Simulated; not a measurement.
# Simulated STM of V(100)-c(2x2)-In, hollow site, part 2 of 2

Wanted: filled- and empty-state images of V(100)-c(2x2)-In, hollow site.

Plane-wave DFT, PBE, built-in PAW (the session's first sound run).

So far, work function, upper face (eV): step 2 (relaxation) 4.09.

## (3) Images and spectra (continued)

Band density in the ca plane at fractional y = 0.000, with atoms of V and In within 0.2 Å of it.

Ten steps, logarithmic in the rise over the least value, from '0' (0.0 Å⁻³) to '9' (1.5 Å⁻³), each cell a mean:
```
35799743336886333579864222110000000000000000
23566543345665433456653222211000000000000000
22334444444444444444433222221100000000000000
12223356654333466643322111222100000000000000
12222368863333589743221122222210000000000000
12222269963223589842221133222210000000000000
12223367764333577743221112222110000000000000
12233344544333455544332222222100000000000000
23445443344554333455543222221100000000000000
24687643335776433468763222111000000000000000
35899753336997333579974221110000000000000000
```
Columns run along c (16.0 Å, from fractional 0.29 to 0.93 of the cell), rows up along a (4.3 Å). Atoms in or near the plane, at fractional coordinates: V at (0.34, 0.00), V at (0.40, 0.50), V at (0.46, 0.00), V at (0.52, 0.50), V at (0.57, 0.00), In at (0.65, 0.50).

By hand: a state at energy E under a flat barrier decays with κ = 0.512 √(barrier in eV) Å⁻¹. For the window at +0.1 V the mean barrier is 4.12 − (+0.05) = 4.07 eV, so κ = 1.03 Å⁻¹ for states at the zone centre; the fit gives 1.10 Å⁻¹. It is larger, as for states with momentum along the surface, which decay faster.

Over the biases and setpoints the corrugation runs from 0.66 to 0.99 Å.

## (4) A changed input

A run with a changed input: it repeats the earlier run that gave the images with kpoints.mp_grid.grid from [14, 14, 1] to [4, 4, 1]; its output block differs too.

input.yaml

```yaml
crystal:
  lattice:
    - [4.2709249584, 0.0, 0.0]
    - [0.0, 4.2709249584, 0.0]
    - [0.0, 0.0, 25.1590563938]
  atoms:
    - { symbol: V, position: [0.0, 0.0, 0.3378505087] }
    - { symbol: V, position: [0.5, 0.5, 0.3378505087] }
    - { symbol: V, position: [0.0, 0.5, 0.3978686578] }
    - { symbol: V, position: [0.5, 0.0, 0.3978686578] }
    - { symbol: V, position: [0.0, 0.0, 0.4559013295] }
    - { symbol: V, position: [0.5, 0.5, 0.4559013295] }
    - { symbol: V, position: [0.0, 0.5, 0.5154611231] }
    - { symbol: V, position: [0.5, 0.0, 0.5180591083] }
    - { symbol: V, position: [0.0, 0.0, 0.568158824] }
    - { symbol: V, position: [0.5, 0.5, 0.568158824] }
    - { symbol: In, position: [0.5, 0.0, 0.6471524765] }
kpoints:
  mp_grid: { grid: [4, 4, 1] }
hamiltonian:
  xc: pbe
scf:
  occupations: { method: fermi_dirac, width: 0.05 }
  convergence: { dr2_threshold: 1.0e-09 }
  n_extra_bands: 23
efield:
  axis: 3
  dipole_correction: true
  ramp_position: 0.97
  ramp_width: 0.06
output:
  band_densities: [{ e_range: [-0.5, 0] }, { e_range: [0, 0.5] }]
  write_potential: true
  write_density: true
  volumetric_format: npy
```

Launch:

```bash
$ dft run input.yaml --threads 4 --pin off --max-ram 6144MiB --backend cpu --events-out ev --progress --plain --runs-dir out
```

Wall time 13 s (4 threads of Arm Neoverse V2, shared host); peak memory 1.1 GiB; 43 s of CPU time.

| quantity | this run | earlier run | difference |
| --- | --- | --- | --- |
| work function, upper face (eV) | 4.089 | 4.122 | -0.033 |
| work function, lower face (eV) | 3.841 | 3.870 | -0.029 |
| dipole along the normal (e·Å) | -0.02504 | -0.02549 | 4.5e-4 |
| decay constant at -0.5 V (Å⁻¹) | 1.177 | 1.214 | -0.037 |
| corrugation at -0.5 V, setpoint from 3.5 Å (Å) | 0.6416 | 0.8169 | -0.18 |
| decay constant at +0.5 V (Å⁻¹) | 1.170 | 1.133 | 0.037 |
| corrugation at +0.5 V, setpoint from 3.5 Å (Å) | 1.013 | 0.6620 | 0.35 |

What moves beyond 0.01 in its unit (for the dipole 0.5 % and 5e-5 e·Å, for corrugations under 0.1 Å a tenth of their size): corrugation at +0.5 V, setpoint from 3.5 Å (+0.351 Å), corrugation at -0.5 V, setpoint from 3.5 Å (-0.175 Å), decay constant at +0.5 V (+0.037 Å⁻¹), decay constant at -0.5 V (-0.0366 Å⁻¹) and dipole along the normal (+0.000446 e·Å), among others.

The change shows in the results, which are not taken further.

## (5) A changed input

An input spoilt on purpose, to show how the run answers: it repeats the earlier run that gave the images with basis.ecutrho_ratio to 2, and scf.max_iter set to 50; its output block differs too.

input.yaml, as its differences from that of step 4:

```diff
@@ -18,3 +18,3 @@
 kpoints:
-  mp_grid: { grid: [4, 4, 1] }
+  mp_grid: { grid: [14, 14, 1] }
 hamiltonian:
@@ -25,2 +25,3 @@
   n_extra_bands: 23
+  max_iter: 50
 efield:
@@ -35 +36,3 @@
   volumetric_format: npy
+basis:
+  ecutrho_ratio: 2
```

Elapsed: 69 s, on 4 threads; peak memory 2.1 GiB.

| quantity | this run | earlier run | difference |
| --- | --- | --- | --- |
| work function, upper face (eV) | 4.124 | 4.122 | 0.0012 |
| work function, lower face (eV) | 3.876 | 3.870 | 0.0061 |
| dipole along the normal (e·Å) | -0.02497 | -0.02549 | 5.2e-4 |
| decay constant at -0.5 V (Å⁻¹) | 1.213 | 1.214 | -1.8e-5 |
| corrugation at -0.5 V, setpoint from 3.5 Å (Å) | 0.8771 | 0.8169 | 0.060 |
| decay constant at +0.5 V (Å⁻¹) | 1.135 | 1.133 | 0.0019 |
| corrugation at +0.5 V, setpoint from 3.5 Å (Å) | 0.8614 | 0.6620 | 0.20 |

What moves beyond 0.01 in its unit (for the dipole 0.5 % and 5e-5 e·Å, for corrugations under 0.1 Å a tenth of their size): corrugation at +0.5 V, setpoint from 3.5 Å (+0.199 Å), corrugation at -0.5 V, setpoint from 3.5 Å (+0.0602 Å) and dipole along the normal (+0.00052 e·Å).

The fault (a density cutoff under four times the waves') shows in the results, which are not taken further.

## (6) Results

```yaml
work_function: 4.12 eV
filled_states_sample_bias_minus_0p1_v_setpoint_the_mean_density_at_3p5_a: corrugation 0.99 Å, highest over In
filled_states_sample_bias_minus_0p5_v_setpoint_the_mean_density_at_3p5_a: corrugation 0.82 Å, highest over In
filled_states_sample_bias_minus_1_v_setpoint_the_mean_density_at_3p5_a: corrugation 0.78 Å, highest over In
empty_states_sample_bias_plus_0p1_v_setpoint_the_mean_density_at_3p5_a: corrugation 0.66 Å, highest over In
empty_states_sample_bias_plus_0p5_v_setpoint_the_mean_density_at_3p5_a: corrugation 0.66 Å, highest over In
empty_states_sample_bias_plus_1_v_setpoint_the_mean_density_at_3p5_a: corrugation 0.83 Å, highest over In
```

**Reading.** The bright spots lie over In in the filled states and over In in the empty states, with corrugations from 0.66 to 0.99 Å. Between 3 and 5 Å the density falls as exp(−2κz) with κ from 1.02 to 1.26 Å⁻¹, so the current drops by a factor of 7.6 to 12 per ångström. Windows of 0.1 eV or less hold few states of the mesh, so their images are sensitive to sampling. The Tersoff-Hamann model takes an s-wave tip and leaves out forces between tip and sample. The in-plane cell was held at the value typed in, not relaxed. The main runs have no spin polarisation; a magnetic state could lie lower and would change these results. Spin-orbit coupling is left out, which matters for the bands of elements this heavy.

[Logs are printed without paths, hosts, clocks, repeated set-up lines and the standing remarks that a program may print on its own settings, such as how far it seeks lower states.]

[Hosts, paths, dates, database ids (printed as entryN), source tags and the programs' standing remarks are cut or masked in the printed files.]
